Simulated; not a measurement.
# Quasiparticle gap of Te3As2 (quintuple layer), part 2 of 2

Wanted: the gap of Te3As2 (quintuple layer) with a many-body correction, and the time that it takes.

PBE, then G0W0 on it, plane waves, PAW. Known limits of the many-body steps: finite bands, screening cutoff and k mesh; no spin-orbit coupling in G0W0; screening cutoff under 40 eV in some runs.

So far. Step 2 (Bands along the symmetry lines): Over mesh and path the gap is 0.653 eV, from k = (0.100, 0.100, 0.000) to k = (0.100, 0.000, 0.000). The least direct gap found is 0.736 eV, at k = (0.100, 0.000, 0.000). On the 6×6×1 mesh alone the same run gives 0.850 eV, so that mesh misses an edge of PBE: 0.850 − 0.653 = +0.197 eV. The program's warnings for this run: xc potential rough in thin density.

In doubt: masses and optical values from hybrid runs of this build are listed as unsure (in some of the runs), which bears on the screening that GW takes from such a start.

### 4. Spin-orbit coupling in PBE

This run has two-component orbitals with spin-orbit coupling.

This step: DFT, PBE with spin-orbit coupling, plane waves, PAW; PAW set soft_1.

input.yaml reads:

```yaml
crystal:
  lattice:
    - [4.0679918065, 0.0, 0.0]
    - [-2.0339959032, 3.5229842468, 0.0]
    - [0.0, 0.0, 37.1]
  atoms:
    - { symbol: Te, position: [0.0, 0.0, 0.5] }
    - { symbol: As, position: [0.3333333333, 0.6666666667, 0.5501909022] }
    - { symbol: As, position: [0.6666666667, 0.3333333333, 0.4498090978] }
    - { symbol: Te, position: [0.6666666667, 0.3333333333, 0.5934760859] }
    - { symbol: Te, position: [0.3333333333, 0.6666666667, 0.4065239141] }
  periodic: [true, true, false]
kpoints:
  mp_grid: { grid: [6, 6, 1] }
  band_path:
    path:
      - [0, 0, 0]
      - [0.5, 0, 0]
      - [0.3333333333333, 0.3333333333333, 0]
      - [0, 0, 0]
    npoints: 10
hamiltonian:
  xc: pbe
  pseudopotentials: { kind: paw_fr, paw: { folder: soft_1 } }
scf:
  occupations: { method: fermi_dirac, width: 0.02 }
  n_extra_bands: 10
magnetization:
  noncollinear: true
  spin_orbit: true
output:
  eigenvalues: true
```

On the command line:

```sh
> dft run input.yaml --threads 4 --pin off --max-ram 17510MiB --backend cpu --events-out ev --progress --plain --runs-dir out
```

Numbers of over 12 decimals in the logs are rounded to 6 here.

Log:

```text
[...]
non-collinear run that drives no moment, with spin-orbit: no starting moment large enough to seed its density (crystal.atoms[].spin), no starting occupations that ask for one, no magnetisation constraint and no magnetic field, so the semilocal B_xc is pinned to zero
Crystal: 5 atoms, lattice volume = 531.698 Å³
Basis set: ecut = 420 eV, 10407 PW (Γ)
Bands: 88, of which v1, the nominal top of the filled ones, is band 78 counted from 1 (77 counted from 0)
Symmetry: 12 space group operations + 12 with time reversal
[...]
k-points: 7 of 36
Projection manifold: j_resolved (fully-relativistic pseudo-atomic orbitals)
[...]
SCF iter   1: F=—  HF=-30660.864685 eV  |F-HF|=—  |Δ(HF+E_count)|=         —  Δρ=7.68e-3  dr2=4.10e-1  dr2_m=0.00e0 (ungated)  ethr=5.23e-4  |M|=0.00e0 ∫|m|=0.00e0 μB  |m|>n=0.0e0 m-floor=0.0e0 τ_xc=0.0e0  β_m=0.30  ⟨swp⟩=2.3  Hψ=2264  notcnv=0
[...]
spin=Noncollinear: Resta preconditioning applied to the charge; magnetization (m_x, m_y, m_z) channels mix plain (no charge-response kernel on spin).
SCF iter   2: F=—  HF=-30660.836359 eV  |F-HF|=—  |Δ(HF+E_count)|=   2.83e-2  Δρ=5.37e-3  dr2=1.43e-1  dr2_m=0.00e0 (ungated)  ethr=5.23e-4  |M|=0.00e0 ∫|m|=0.00e0 μB  |m|>n=0.0e0 m-floor=0.0e0 τ_xc=0.0e0  β_m=0.41  ⟨swp⟩=3.0  Hψ=453  notcnv=0
[...]
SCF iter   8: F=-30660.835080 eV  HF=-30660.835080 eV  |F-HF|=3.57e-8  |Δ(HF+E_count)|=   5.32e-7  Δρ=2.59e-6  dr2=3.94e-8  dr2_m=0.00e0 (ungated)  ethr=1.28e-10  |M|=0.00e0 ∫|m|=0.00e0 μB  |m|>n=0.0e0 m-floor=0.0e0 τ_xc=0.0e0  ⟨swp⟩=8.9  Hψ=1193  notcnv=0
SCF 1 converged in 8 iterations: F = -30660.835080 eV  dr2 = 3.94e-8
[...]
SCF converged after 8 iterations
Magnetization: |M| = 0.0000 μB,  M = (+0.0000, +0.0000, +0.0000) μB
Absolute magnetization: 0.0000 μB (∫|m|)
  site 0: m = (+0.0000, +0.0000, +0.0000) μB, |m| = 0.0000 μB  (R = 1.24 Å)
  site 1: m = (+0.0000, +0.0000, +0.0000) μB, |m| = 0.0000 μB  (R = 1.17 Å)
  site 2: m = (+0.0000, +0.0000, +0.0000) μB, |m| = 0.0000 μB  (R = 1.17 Å)
  site 3: m = (+0.0000, +0.0000, +0.0000) μB, |m| = 0.0000 μB  (R = 1.17 Å)
  site 4: m = (+0.0000, +0.0000, +0.0000) μB, |m| = 0.0000 μB  (R = 1.17 Å)
Free energy (F): -30660.835080 eV
[...]
Internal energy: -30660.835080 eV  (E = F + TS)
E sigma→0 (E₀):  -30660.835080 eV
Entropy (-TS):   -0.000000 eV (-0.000 meV/atom)
Fermi energy:    -4.572831 eV
[...]
--- Band table (eV; the first three rows and the last of 7) ---
  k-point 0: bands = [... 74 lower, -5.3007, -5.3007, -4.9988, -4.9988, -4.2869, -4.2869, -3.9026, -3.9026, ... 6 higher]
  k-point 1: bands = [... 74 lower, -5.1748, -5.1748, -4.8946, -4.8946, -3.9198, -3.9198, -3.4636, -3.4636, ... 6 higher]
  k-point 2: bands = [... 74 lower, -5.6418, -5.6418, -5.2592, -5.2592, -3.7205, -3.7205, -3.1113, -3.1113, ... 6 higher]
  k-point 6: bands = [... 74 lower, -5.5273, -5.5273, -5.4823, -5.4823, -3.4039, -3.4039, -2.8544, -2.8544, ... 6 higher]
```

It took 91 s on 4 threads of Arm Neoverse V2, shared host; peak memory 3 GiB; 6 min of CPU time.

This step gave:

- filled bands: 78
- gap: 0.5687 eV
- valence top at: k = (0.200, 0.000, 0.000)
- conduction bottom at: Γ
- least direct gap: 0.6286 eV
- cell height: 37.1 Å
- thickness between outer atoms: 6.936 Å
- ionisation potential (top face): 4.856 eV
- electron affinity (top face): 4.287 eV

Over mesh and path the gap is 0.569 eV, from k = (0.200, 0.000, 0.000) to k = Γ. The least direct gap found is 0.629 eV, at k = (0.100, 0.000, 0.000). PBE+SOC against PBE: 0.569 − 0.653 = −0.084 eV. Mesh, set of files and cutoff are the same, but the valence top and conduction bottom lie at other k points, so this need not be the shift of one pair of states.

### 5. Side by side

Each gap is the least one over the points named; times are wall times on shared hosts, not benchmarks. A G0W0 time includes the run's own self-consistent start. Rows marked * are further runs, not shown as steps, whose inputs differ from the G0W0 step on the same start in the columns given; solver thresholds can differ too.

```tsv
level	mesh	files, cutoff	bands summed, screening	points	gap (eV)	valence top	conduction bottom	least direct gap (eV)	time
PBE	6×6×1	soft_1 PAW, 420 eV	-	mesh and path	0.653	(0.100, 0.100, 0.000)	(0.100, 0.000, 0.000)	0.736	6.7 s
PBE+SOC	6×6×1	soft_1 PAW, 420 eV	-	mesh and path	0.569	(0.200, 0.000, 0.000)	Γ	0.629	91 s
G0W0@PBE*	6×6×1	soft_1 PAW, 420 eV	142, 19.5 eV	all 7 irreducible mesh points	1.103	(0.000, 0.167, 0.000)	(0.000, -0.500, 0.000)	1.387	47 s
G0W0@PBE*	6×6×1	soft_1 PAW, 420 eV	333, 39 eV	all 7 irreducible mesh points	1.104	(0.000, 0.167, 0.000)	Γ	1.382	2.2 min
G0W0@PBE	6×6×1	soft_1 PAW, 420 eV	671, 65 eV	all 7 irreducible mesh points	1.152	(0.000, 0.167, 0.000)	Γ	1.421	8.7 min
G0W0@PBE*	3×3×1	soft_1 PAW, 420 eV	333, 39 eV	all 3 irreducible mesh points	1.188	Γ	Γ	1.188	28 s
```

### 6. What came out

- PBE gap over mesh and path: 0.653 eV, from k = (0.100, 0.100, 0.000) to k = (0.100, 0.000, 0.000)
- G0W0@PBE gap over all 7 irreducible mesh points: 1.152 eV, from k = (0.000, 0.167, 0.000) to k = Γ
- PBE+SOC gap over mesh and path: 0.569 eV
- GW settings: 6×6×1 mesh, 632 empty bands, screening to 65 eV, PAW set soft_1 files
- known limits: finite bands, screening cutoff and k mesh; no spin-orbit coupling in G0W0; screening cutoff under 40 eV in some runs

In words: Over all 7 irreducible mesh points the G0W0 gap is 1.152 eV, from k = (0.000, 0.167, 0.000) to k = Γ. The PBE gap of this run on the mesh is 0.850 eV. The two states that bound the G0W0 gap lie that far apart at the start, so the correction of the gap is 1.152 − 0.850 = +0.302 eV. The valence state moves by −5.063 − (−5.005) = −0.058 eV and the conduction state by −3.912 − (−4.154) = +0.242 eV, on the run's own scale; how far single levels stand from their limit in bands is not shown. Over mesh and path, PBE puts the valence top at k = (0.100, 0.100, 0.000) and conduction bottom at k = (0.100, 0.000, 0.000), where no G0W0 correction was computed. The G0W0 gap over the whole zone is therefore not known from this run; at its settings it can only be equal to or under the 1.152 eV found, and no correction is carried over from another point. For the start itself the gap is 0.653 eV over mesh and path and 0.850 eV on the mesh of the G0W0 run. From 142 bands and 19.5 eV to 671 bands and 65 eV the gap moves by 1.152 − 1.103 = +0.049 eV (rung by rung 1.103, 1.104, 1.152 eV); bands and screening cutoff rise together, so their parts are not told apart. The states that bound the gap change along the series, so no limit is drawn and it is not known. With the 3×3×1 mesh in place of the 6×6×1 mesh and all else as in the G0W0@PBE row with 333 bands, the gap differs by 1.188 − 1.104 = +0.084 eV, and that of the start by 1.173 − 0.850 = +0.323 eV; an edge lies at another k point, so this need not be the shift of one pair of states. G0W0 on other starts in this series, not shown as steps and not all at these settings: 1.259 eV on HSE06 (6×6×1, soft_1 PAW, 333 bands, 39 eV). PBE+SOC against PBE: 0.569 − 0.653 = −0.084 eV. Mesh, set of files and cutoff are the same, but the valence top and conduction bottom lie at other k points, so this need not be the shift of one pair of states. What spin-orbit coupling does to the G0W0 levels was not computed, so no sum with the G0W0 gap is formed. The G0W0 runs are scalar-relativistic. G0W0 is shown with one set of atomic data (soft_1 PAW), so the error from the files is not known here. A screening cutoff under 40 eV is crude: G0W0@PBE with 142 bands at 19.5 eV and G0W0@PBE with 333 bands at 39 eV. Failed or unusable runs on PBE in this series, left out of the table: G0W0@PBE (6×6×1 mesh, soft_1 PAW files, 420 eV, 1162 empty bands) reached its time limit after 25 min.

[Paths, hosts, dates, memory and timing lines, banners, echoed tables and standing remarks are left out of the program output.]

[Logs are printed without paths, hosts, clocks, repeated set-up lines and the standing remarks that a program may print on its own settings, such as how far it seeks lower states.]

[Runs of the session that timed out or met a known fault of the program may be left out.]

[Cells called generated may have been cut or substituted from an entry of the Crystallography Open Database or the Materials Project.]

[Hosts, paths, dates, database ids (printed as entryN), source tags and the programs' standing remarks are cut or masked in the printed files.]
